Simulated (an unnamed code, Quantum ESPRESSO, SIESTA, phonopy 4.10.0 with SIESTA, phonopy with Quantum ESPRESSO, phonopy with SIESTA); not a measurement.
# Li3SCl (Pm-3m): what a setting does to phonons from forces, part 2 of 3

Wanted: convergence of finite-displacement phonons of Li3SCl (Pm-3m).

Quantum ESPRESSO 7.5; DFT PBE, plane waves, GBRV ultrasoft pseudopotentials (first level; the others are named where they enter).

So far, highest optical zone-centre mode (no LO-TO term) (cm⁻¹): step 5 (force constants by phonopy, Quantum ESPRESSO PBE (own cell)) 560.

The structure was built from a prototype and need not be the compound's stable phase.

## 7. Displaced cells, energy shift 0.005 Ry

Level of this step: DFT PBE, numerical atomic orbitals (DZP), PseudoDojo norm-conserving pseudopotentials converted to PSML (SIESTA).

File forces.py:

```python
import os
import numpy as np
from ase.io import read, write
from ase.units import Rydberg
from ase.calculators.siesta import Siesta
from ase.calculators.siesta.parameters import Species
from glob import glob

def calculator(label):
    return Siesta(label='siesta', directory=label, command='mpirun -n 2 siesta < PREFIX.fdf > PREFIX.out', xc='PBE', basis_set='DZP',
                  energy_shift=0.005 * Rydberg, mesh_cutoff=800 * Rydberg, spin='non-polarized', pseudo_path=os.path.abspath('pseudo'), symlink_pseudos=True,
                  species=[Species(symbol=e, basis_set='DZP', pseudopotential=e + '.psml') for e in ['Cl', 'S', 'Li']],
                  fdf_arguments={'kgrid.MonkhorstPack': ['4 0 0 0.0', '0 4 0 0.0', '0 0 4 0.0'], 'SCF.DM.Tolerance': 1e-6, 'MaxSCFIterations': 200, 'SCF.MustConverge': True,
                                 'ElectronicTemperature': '0.01 eV', 'SCF.Mixer.Weight': 0.2, 'SCF.Mixer.History': 8, 'Diag.ParallelOverK': True, 'PAO.Polarization.NonPerturbative': True,
                                 'Grid.CellSampling': ['0.5 0.5 0.0', '0.5 0.0 0.5', '0.0 0.5 0.5']})

forces = []
for name in sorted(glob('POSCAR-*')):
    atoms = read(name, format='vasp')
    atoms.calc = calculator(name.replace('POSCAR', 'disp'))
    forces.append(atoms.get_forces())
    print(name, 'energy', round(atoms.get_potential_energy(), 6), 'eV  largest force', round(float(abs(forces[-1]).max()), 5), 'eV/A', flush=True)
np.save('forces.npy', np.array(forces))
```

File POSCAR:

```
Cl S  Li
 1.0000000000000000
     4.5916314000000016    0.0000000000000000    0.0000000000000000
     0.0000000000000000    4.5916314000000016    0.0000000000000000
     0.0000000000000000    0.0000000000000000    4.5916314000000016
 Cl  S   Li 
   1   1   3
Direct
  0.0000000000000000  0.0000000000000000  0.0000000000000000
  0.5000000000000000  0.5000000000000000  0.5000000000000000
  0.5000000000000000  0.5000000000000000  0.0000000000000000
  0.5000000000000000  0.0000000000000000  0.5000000000000000
  0.0000000000000000  0.5000000000000000  0.5000000000000000
```

File displace.py:

```python
import phonopy
from phonopy.interface.calculator import read_crystal_structure, write_supercells_with_displacements

cell, info = read_crystal_structure('POSCAR', interface_mode='vasp')
ph = phonopy.Phonopy(cell, supercell_matrix=[1, 1, 1], primitive_matrix='P')
ph.generate_displacements(distance=0.02)
write_supercells_with_displacements('vasp', ph.supercell, ph.supercells_with_displacements)
ph.save('phonopy_disp.yaml')
print(len(ph.supercells_with_displacements), 'displaced supercells of', len(ph.supercell), 'atoms')
```

Launch:

```console
> python displace.py
> python forces.py
```

Output:

```text
POSCAR-001 energy -1340.719896 eV  largest force 0.02452 eV/A
POSCAR-002 energy -1340.718327 eV  largest force 0.16179 eV/A
POSCAR-003 energy -1340.719209 eV  largest force 0.10817 eV/A
```

Hardware: 2 MPI ranks of AMD EPYC 7B13 (Zen 3), shared host.

The largest force components lie between 0.025 and 0.16 eV/Å.

## 8. Force constants by phonopy, energy shift 0.005 Ry

File phonons.py:

```python
import numpy as np
import phonopy

ph = phonopy.load('phonopy_disp.yaml', produce_fc=False, is_nac=False)
f = np.load('forces.npy')
ph.forces = f - f.mean(axis=1, keepdims=True)
ph.produce_force_constants()
ph.symmetrize_force_constants()
ph.run_qpoints([[0, 0, 0]])
print('THz', np.round(ph.qpoints.frequencies[0], 3))
ph.set_irreps([0, 0, 0], degeneracy_tolerance=0.05)
ph.show_irreps()
```

Launch:

```console
> python phonons.py
```

Output:

```text
THz [-4.001 -4.001 -4.001 -3.68  -3.68  -3.68  -0.    -0.     0.     5.11
  5.11   5.11  17.814 17.814 17.814]

-------------------------------
  Irreducible representations
-------------------------------
q-point: [0. 0. 0.]
Point group: m-3m
Point group at q-point: m-3m

Original rotation matrices:

     1         2         3         4         5         6
 --------  --------  --------  --------  --------  --------
  1  0  0  -1  0  0   0 -1  0   0  1  0  -1  0  0   1  0  0
  0  1  0   0 -1  0   1  0  0  -1  0  0   0 -1  0   0  1  0
  0  0  1   0  0 -1   0  0  1   0  0 -1   0  0  1   0  0 -1

     7         8         9        10        11        12
 --------  --------  --------  --------  --------  --------
[...]
13        14        15        16        17        18
 --------  --------  --------  --------  --------  --------
[...]
37        38        39        40        41        42
[...]
43        44        45        46        47        48
[...]
Transformation matrix:

 1.000  0.000  0.000
 0.000  1.000  0.000
[...]
C2        sgd       C3        S6        C4        S4
[...]
C3        S6        C2        sgd       C3        S6
[...]
C4        S4        C3        S6        C4        S4
[...]
C3        S6        C2        sgd       C3        S6
 --------  --------  --------  --------  --------  --------
[...]
C2        sgd       C3        S6        C4        S4
 --------  --------  --------  --------  --------  --------
[...]
0  0 -1   0  0  1   0  0 -1   0  0  1   0  0 -1   0  0  1
  0 -1  0   0  1  0  -1  0  0   1  0  0   0  1  0   0 -1  0

Character table:

  1 (  -4.001): T1u
    ( 3,   0.0) ( 3, 180.0) ( 1,   0.0) ( 1, 180.0) ( 1, 180.0) ( 1,   0.0)
    ( 1,   0.0) ( 1, 180.0) ( 1, 180.0) ( 1,   0.0) ( 1, 180.0) ( 1,   0.0)
    ( 1, 180.0) ( 1,   0.0) ( 1, 180.0) ( 1,   0.0) ( 0,   0.0) ( 0,   0.0)
[...]
4 (  -3.680): T2u
[...]
7 (  -0.000): T1u
[...]
10 (   5.110): T1u
[...]
13 (  17.814): T1u
[...]
( 0,   0.0) ( 0,   0.0) ( 1, 180.0) ( 1,   0.0) ( 0,   0.0) ( 0,   0.0)
    ( 1, 180.0) ( 1,   0.0) ( 0,   0.0) ( 0,   0.0) ( 1,   0.0) ( 1, 180.0)
```

The highest optical mode goes from 560 cm⁻¹ in the first run to 594 cm⁻¹ in the same cell.

## 9. Side by side: Quantum ESPRESSO PBE GBRV ultrasoft 45 (own cell) and SIESTA PBE DZP, shift 0.005 Ry

Both runs label their modes, so like is set beside like.

Worked out from the results:

| Item | Value |
| --- | --- |
| root-mean-square difference | 18.58 cm⁻¹ |
| largest difference | 34.38 cm⁻¹ |

Optical modes, paired by symmetry label. Frequencies side by side, by row:

```
q (reciprocal lattice)  mode  Quantum ESPRESSO PBE GBRV ultrasoft 45 (own cell) (cm⁻¹)  SIESTA PBE DZP, shift 0.005 Ry (cm⁻¹)
                 0 0 0     1                                                    -147.4                                 -133.4
                 0 0 0     2                                                    -147.4                                 -133.4
                 0 0 0     3                                                    -147.4                                 -133.4
                 0 0 0     4                                                    -121.7                                 -122.8
                 0 0 0     5                                                    -121.7                                 -122.8
                 0 0 0     6                                                    -121.7                                 -122.8
                 0 0 0    10                                                     172.7                                  170.4
                 0 0 0    11                                                     172.7                                  170.4
                 0 0 0    12                                                     172.7                                  170.4
                 0 0 0    13                                                     559.8                                  594.2
                 0 0 0    14                                                     559.8                                  594.2
                 0 0 0    15                                                     559.8                                  594.2
```

The largest difference on the solved modes is 34.4 cm⁻¹, 6.1 % of the first level's highest frequency, on a mode that goes from 560 to 594 cm⁻¹.

## 10. Displaced cells, energy shift 0.01 Ry

forces.py, as its differences from that of step 7:

```diff
@@ -10,3 +10,3 @@
     return Siesta(label='siesta', directory=label, command='mpirun -n 2 siesta < PREFIX.fdf > PREFIX.out', xc='PBE', basis_set='DZP',
-                  energy_shift=0.005 * Rydberg, mesh_cutoff=800 * Rydberg, spin='non-polarized', pseudo_path=os.path.abspath('pseudo'), symlink_pseudos=True,
+                  energy_shift=0.01 * Rydberg, mesh_cutoff=800 * Rydberg, spin='non-polarized', pseudo_path=os.path.abspath('pseudo'), symlink_pseudos=True,
                   species=[Species(symbol=e, basis_set='DZP', pseudopotential=e + '.psml') for e in ['Cl', 'S', 'Li']],
```

POSCAR is that of step 7.

displace.py is that of step 7.

Launch:

```console
> python displace.py
> python forces.py
```

Output:

```text
POSCAR-001 energy -1340.235616 eV  largest force 0.02482 eV/A
POSCAR-002 energy -1340.234078 eV  largest force 0.15932 eV/A
POSCAR-003 energy -1340.23496 eV  largest force 0.10733 eV/A
```

The largest force components lie between 0.025 and 0.16 eV/Å.

## 11. From forces to phonons, energy shift 0.01 Ry

phonons.py is that of step 8.

Launch:

```console
> python phonons.py
```

Output:

```text
THz [-5.096 -5.096 -5.096 -4.141 -4.141 -4.141 -0.    -0.     0.     4.946
  4.946  4.946 17.75  17.75  17.75 ]

-------------------------------
  Irreducible representations
-------------------------------
q-point: [0. 0. 0.]
Point group: m-3m
Point group at q-point: m-3m

Original rotation matrices:

     1         2         3         4         5         6
 --------  --------  --------  --------  --------  --------
  1  0  0  -1  0  0   0 -1  0   0  1  0  -1  0  0   1  0  0
  0  1  0   0 -1  0   1  0  0  -1  0  0   0 -1  0   0  1  0
  0  0  1   0  0 -1   0  0  1   0  0 -1   0  0  1   0  0 -1

     7         8         9        10        11        12
 --------  --------  --------  --------  --------  --------
[...]
13        14        15        16        17        18
 --------  --------  --------  --------  --------  --------
[...]
37        38        39        40        41        42
[...]
43        44        45        46        47        48
[...]
Transformation matrix:

 1.000  0.000  0.000
 0.000  1.000  0.000
[...]
C2        sgd       C3        S6        C4        S4
[...]
C3        S6        C2        sgd       C3        S6
[...]
C4        S4        C3        S6        C4        S4
[...]
C3        S6        C2        sgd       C3        S6
 --------  --------  --------  --------  --------  --------
[...]
C2        sgd       C3        S6        C4        S4
 --------  --------  --------  --------  --------  --------
[...]
0  0 -1   0  0  1   0  0 -1   0  0  1   0  0 -1   0  0  1
  0 -1  0   0  1  0  -1  0  0   1  0  0   0  1  0   0 -1  0

Character table:

  1 (  -5.096): T2u
    ( 3,   0.0) ( 3, 180.0) ( 1, 180.0) ( 1,   0.0) ( 1, 180.0) ( 1,   0.0)
    ( 1, 180.0) ( 1,   0.0) ( 1, 180.0) ( 1,   0.0) ( 1,   0.0) ( 1, 180.0)
    ( 1, 180.0) ( 1,   0.0) ( 1,   0.0) ( 1, 180.0) ( 0,   0.0) ( 0,   0.0)
[...]
4 (  -4.141): T1u
[...]
7 (  -0.000): T1u
[...]
10 (   4.946): T1u
[...]
13 (  17.750): T1u
[...]
( 0,   0.0) ( 0,   0.0) ( 1, 180.0) ( 1,   0.0) ( 0,   0.0) ( 0,   0.0)
    ( 1, 180.0) ( 1,   0.0) ( 0,   0.0) ( 0,   0.0) ( 1,   0.0) ( 1, 180.0)
```

The highest optical mode goes from 560 cm⁻¹ in the first run to 592 cm⁻¹ in the same cell.

## 12. Side by side: Quantum ESPRESSO PBE GBRV ultrasoft 45 (own cell) and SIESTA PBE DZP, shift 0.01 Ry

Numbers from this step:

```
root-mean-square difference : 29.63 cm⁻¹
largest difference          : 48.25 cm⁻¹
```

Optical modes, paired by symmetry label. Frequencies side by side, by row:

```
q (reciprocal lattice)  mode  Quantum ESPRESSO PBE GBRV ultrasoft 45 (own cell) (cm⁻¹)  SIESTA PBE DZP, shift 0.01 Ry (cm⁻¹)
                 0 0 0     1                                                    -147.4                                -138.1
                 0 0 0     2                                                    -147.4                                -138.1
                 0 0 0     3                                                    -147.4                                -138.1
                 0 0 0     4                                                    -121.7                                  -170
                 0 0 0     5                                                    -121.7                                  -170
                 0 0 0     6                                                    -121.7                                  -170
                 0 0 0    10                                                     172.7                                   165
                 0 0 0    11                                                     172.7                                   165
                 0 0 0    12                                                     172.7                                   165
                 0 0 0    13                                                     559.8                                 592.1
                 0 0 0    14                                                     559.8                                 592.1
                 0 0 0    15                                                     559.8                                 592.1
```

The largest difference on the solved modes is 48.2 cm⁻¹, 8.6 % of the first level's highest frequency, on a mode that goes from 122i to 170i cm⁻¹.

## 13. Forces on displaced atoms, energy shift 0.02 Ry

forces.py, as its differences from that of step 10:

```diff
@@ -10,3 +10,3 @@
     return Siesta(label='siesta', directory=label, command='mpirun -n 2 siesta < PREFIX.fdf > PREFIX.out', xc='PBE', basis_set='DZP',
-                  energy_shift=0.01 * Rydberg, mesh_cutoff=800 * Rydberg, spin='non-polarized', pseudo_path=os.path.abspath('pseudo'), symlink_pseudos=True,
+                  energy_shift=0.02 * Rydberg, mesh_cutoff=800 * Rydberg, spin='non-polarized', pseudo_path=os.path.abspath('pseudo'), symlink_pseudos=True,
                   species=[Species(symbol=e, basis_set='DZP', pseudopotential=e + '.psml') for e in ['Cl', 'S', 'Li']],
```

POSCAR is that of step 10.

displace.py is that of step 10.

Launch:

```console
> python displace.py
> python forces.py
```

Output:

```text
POSCAR-001 energy -1339.137482 eV  largest force 0.02611 eV/A
POSCAR-002 energy -1339.135998 eV  largest force 0.15111 eV/A
POSCAR-003 energy -1339.136879 eV  largest force 0.10116 eV/A
```

The largest force components lie between 0.026 and 0.15 eV/Å.

## 14. Force constants by phonopy, energy shift 0.02 Ry

phonons.py is that of step 11.

Launch:

```console
> python phonons.py
```

Output:

```text
THz [-7.097 -7.097 -7.097 -4.653 -4.653 -4.653 -0.    -0.     0.     5.037
  5.037  5.037 17.211 17.211 17.211]

-------------------------------
  Irreducible representations
-------------------------------
q-point: [0. 0. 0.]
Point group: m-3m
Point group at q-point: m-3m

Original rotation matrices:

     1         2         3         4         5         6
 --------  --------  --------  --------  --------  --------
  1  0  0  -1  0  0   0 -1  0   0  1  0  -1  0  0   1  0  0
  0  1  0   0 -1  0   1  0  0  -1  0  0   0 -1  0   0  1  0
  0  0  1   0  0 -1   0  0  1   0  0 -1   0  0  1   0  0 -1

     7         8         9        10        11        12
 --------  --------  --------  --------  --------  --------
[...]
13        14        15        16        17        18
 --------  --------  --------  --------  --------  --------
[...]
37        38        39        40        41        42
[...]
43        44        45        46        47        48
[...]
Transformation matrix:

 1.000  0.000  0.000
 0.000  1.000  0.000
[...]
C2        sgd       C3        S6        C4        S4
[...]
C3        S6        C2        sgd       C3        S6
[...]
C4        S4        C3        S6        C4        S4
[...]
C3        S6        C2        sgd       C3        S6
 --------  --------  --------  --------  --------  --------
[...]
C2        sgd       C3        S6        C4        S4
 --------  --------  --------  --------  --------  --------
[...]
0  0 -1   0  0  1   0  0 -1   0  0  1   0  0 -1   0  0  1
  0 -1  0   0  1  0  -1  0  0   1  0  0   0  1  0   0 -1  0

Character table:

  1 (  -7.097): T2u
    ( 3,   0.0) ( 3, 180.0) ( 1, 180.0) ( 1,   0.0) ( 1, 180.0) ( 1,   0.0)
    ( 1, 180.0) ( 1,   0.0) ( 1, 180.0) ( 1,   0.0) ( 1,   0.0) ( 1, 180.0)
    ( 1, 180.0) ( 1,   0.0) ( 1,   0.0) ( 1, 180.0) ( 0,   0.0) ( 0,   0.0)
[...]
4 (  -4.653): T1u
[...]
7 (   0.000): T1u
[...]
10 (   5.037): T1u
[...]
13 (  17.211): T1u
[...]
( 0,   0.0) ( 0,   0.0) ( 1, 180.0) ( 1,   0.0) ( 0,   0.0) ( 0,   0.0)
    ( 1, 180.0) ( 1,   0.0) ( 0,   0.0) ( 0,   0.0) ( 1,   0.0) ( 1, 180.0)
```

The highest optical mode goes from 560 cm⁻¹ in the first run to 574 cm⁻¹ in the same cell.

## 15. The two compared: Quantum ESPRESSO PBE GBRV ultrasoft 45 (own cell) and SIESTA PBE DZP, shift 0.02 Ry

Numbers from this step:

| Item | Value |
| --- | --- |
| root-mean-square difference | 58.11 cm⁻¹ |
| largest difference | 115.0 cm⁻¹ |

Optical modes, paired by symmetry label. Frequencies side by side, by row:

```
q (reciprocal lattice)  mode  Quantum ESPRESSO PBE GBRV ultrasoft 45 (own cell) (cm⁻¹)  SIESTA PBE DZP, shift 0.02 Ry (cm⁻¹)
                 0 0 0     1                                                    -147.4                                -155.2
                 0 0 0     2                                                    -147.4                                -155.2
                 0 0 0     3                                                    -147.4                                -155.2
                 0 0 0     4                                                    -121.7                                -236.7
                 0 0 0     5                                                    -121.7                                -236.7
                 0 0 0     6                                                    -121.7                                -236.7
                 0 0 0    10                                                     172.7                                   168
                 0 0 0    11                                                     172.7                                   168
                 0 0 0    12                                                     172.7                                   168
                 0 0 0    13                                                     559.8                                 574.1
                 0 0 0    14                                                     559.8                                 574.1
                 0 0 0    15                                                     559.8                                 574.1
```

The largest difference on the solved modes is 115.0 cm⁻¹, 21 % of the first level's highest frequency, on a mode that goes from 122i to 237i cm⁻¹.

## 16. Forces on displaced atoms, energy shift 0.05 Ry

forces.py, as its differences from that of step 13:

```diff
@@ -10,3 +10,3 @@
     return Siesta(label='siesta', directory=label, command='mpirun -n 2 siesta < PREFIX.fdf > PREFIX.out', xc='PBE', basis_set='DZP',
-                  energy_shift=0.02 * Rydberg, mesh_cutoff=800 * Rydberg, spin='non-polarized', pseudo_path=os.path.abspath('pseudo'), symlink_pseudos=True,
+                  energy_shift=0.05 * Rydberg, mesh_cutoff=800 * Rydberg, spin='non-polarized', pseudo_path=os.path.abspath('pseudo'), symlink_pseudos=True,
                   species=[Species(symbol=e, basis_set='DZP', pseudopotential=e + '.psml') for e in ['Cl', 'S', 'Li']],
```

POSCAR is that of step 13.

displace.py is that of step 13.

Launch:

```console
> python displace.py
> python forces.py
```

Output:

```text
POSCAR-001 energy -1334.850161 eV  largest force 0.03705 eV/A
POSCAR-002 energy -1334.84854 eV  largest force 0.1465 eV/A
POSCAR-003 energy -1334.849569 eV  largest force 0.09056 eV/A
```

The largest force components lie between 0.037 and 0.15 eV/Å.

(Part 2 of 3 ends here.)

[Host names and launcher messages were left out of these logs when they were recorded.]

[Logs are printed without paths, hosts, clocks, repeated set-up lines and the standing remarks that a program may print on its own settings, such as how far it seeks lower states.]

[Hosts, paths, dates, database ids (printed as entryN), source tags and the programs' standing remarks are cut or masked in the printed files.]
